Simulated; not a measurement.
**2H-WSSe bilayer (2H stacking) in a perpendicular field**

What dipole does a perpendicular field induce in the 2H-WSSe bilayer (2H stacking), and does the gap follow? A positive field points along +c.

Program: an electronic-structure code. Level of theory: plane-wave DFT, PBE-D3(BJ), built-in PAW, in the first sound run; inputs show where later runs differ. Results are calculated unless marked as measured.

## Step 1: The starting structure

The cell holds 6 atoms: 2 Se, 2 W and 2 S. Cell: a = 3.250 Å, b = 3.250 Å, c = 28.260 Å, α = 90.0°, β = 90.0°, γ = 120.0°. Regions: layer 1: 2H-WSSe, 3 atoms (1 Se, 1 W and 1 S); layer 2: 2H-WSSe, 3 atoms (1 Se, 1 W and 1 S). Vacuum lies along c.

## Step 2: Relaxation

The starting cell is a guess, so the in-plane lattice and the atoms are relaxed first, with the slab cut off from its images along the normal. The program lengthens the vector along the normal by itself, so c and the volume that it reports differ from the typed ones.

Input file input.yaml:

```yaml
crystal:
  lattice:
    - [3.25, 0.0, 0.0]
    - [-1.625, 2.8145825623, 0.0]
    - [0.0, 0.0, 28.2596256168]
  atoms:
    - { symbol: Se, position: [0.3333333333, 0.6666666667, 0.3184755567] }
    - { symbol: W, position: [0.0, 0.0, 0.3860886228] }
    - { symbol: S, position: [0.3333333333, 0.6666666667, 0.4460360862] }
    - { symbol: Se, position: [0.0, 0.0, 0.5539639138] }
    - { symbol: W, position: [0.3333333333, 0.6666666667, 0.6215769798] }
    - { symbol: S, position: [0.0, 0.0, 0.6815244433] }
  periodic: [true, true, false]
kpoints:
  mp_grid: { grid: [12, 12, 1] }
hamiltonian:
  xc: pbe
  dispersion: d3bj
scf:
  occupations: { method: fermi_dirac, width: 0.05 }
  convergence: { dr2_threshold: 1.0e-09 }
relax:
  f_tol: 0.004
  max_steps: 90
  cell: {}
output:
  write_potential: true
  write_density: true
  volumetric_format: npy
```

Launch:

```console
> dft run input.yaml --threads 4 --pin off --max-ram 6144MiB --backend cpu --events-out ev --progress --plain --runs-dir out
```

Planned after this: atoms held, field 0; atoms held, field 0.1 V/Å; single point, field -0.1 V/Å; atoms held, field 0.2 V/Å; atoms held, field -0.2 V/Å; atoms held, field 0.35 V/Å; response, atoms held; A changed input. Settings of the main run: cutoff 420 eV, 18×18×1 k-mesh, smearing width 0.02585 eV, 2 layers, stack 2H-WSSe bilayer (2H stacking).

Before running: what should come out for the gap without field and step between the vacuum levels?

The induced dipole equals that of a perfect conductor 10.76 Å thick, while the outer atoms lie 9.50 Å apart; an out-of-plane ε follows only once a thickness t is chosen, by 1 − 1/ε = 10.76 Å / t. The two faces differ: the vacuum level above lies 1.39 eV higher than the one below. The gap goes from 1.01 eV to 0.76 eV at 0.35 V/Å.

- gap without field: 1.01 eV
- ionisation energy, upper face: 5.67 eV
- electron affinity, upper face: 4.66 eV
- step between the vacuum levels: 1.39 eV
- equivalent conductor thickness, atoms held: 10.8 Å

With the field reversed the gap is 1.13 eV at -0.2 V/Å. Semilocal functionals give gaps that are too small, and excitons are not included. Spin-orbit coupling is left out, which matters for the bands of elements this heavy.

Measured cost of this study's runs, whether or not they are used above (PBE-D3(BJ), WSeS, 6 atoms), all on 4 threads of Arm Neoverse V2, shared host:

| run | k-mesh | cutoff | runs | wall time |
| --- | --- | --- | --- | --- |
| cell relaxation | 12×12×1 | 420 eV | 1 | 66 s |
| SCF, bands and DOS | 18×18×1 | 420 eV | 2 | 28 to 30 s each |
| SCF and bands | 18×18×1 | 420 eV | 4 | 17 to 19 s each |
| SCF and bands (altered settings) | 18×18×1 | 420 eV | 1 | 17 s |
| SCF and bands (altered settings) | 18×18×1 | 1170.1 eV | 1 | 83 s |

[Logs are printed without paths, hosts, clocks, repeated set-up lines and the standing remarks that a program may print on its own settings, such as how far it seeks lower states.]

[Hosts, paths, dates, database ids (printed as entryN), source tags and the programs' standing remarks are cut or masked in the printed files.]

[Maps of the electrostatic potential energy from the program leave out the sawtooth potential of an applied field or a dipole correction, so their vacuum need not be flat; planar profiles and work functions include it.]
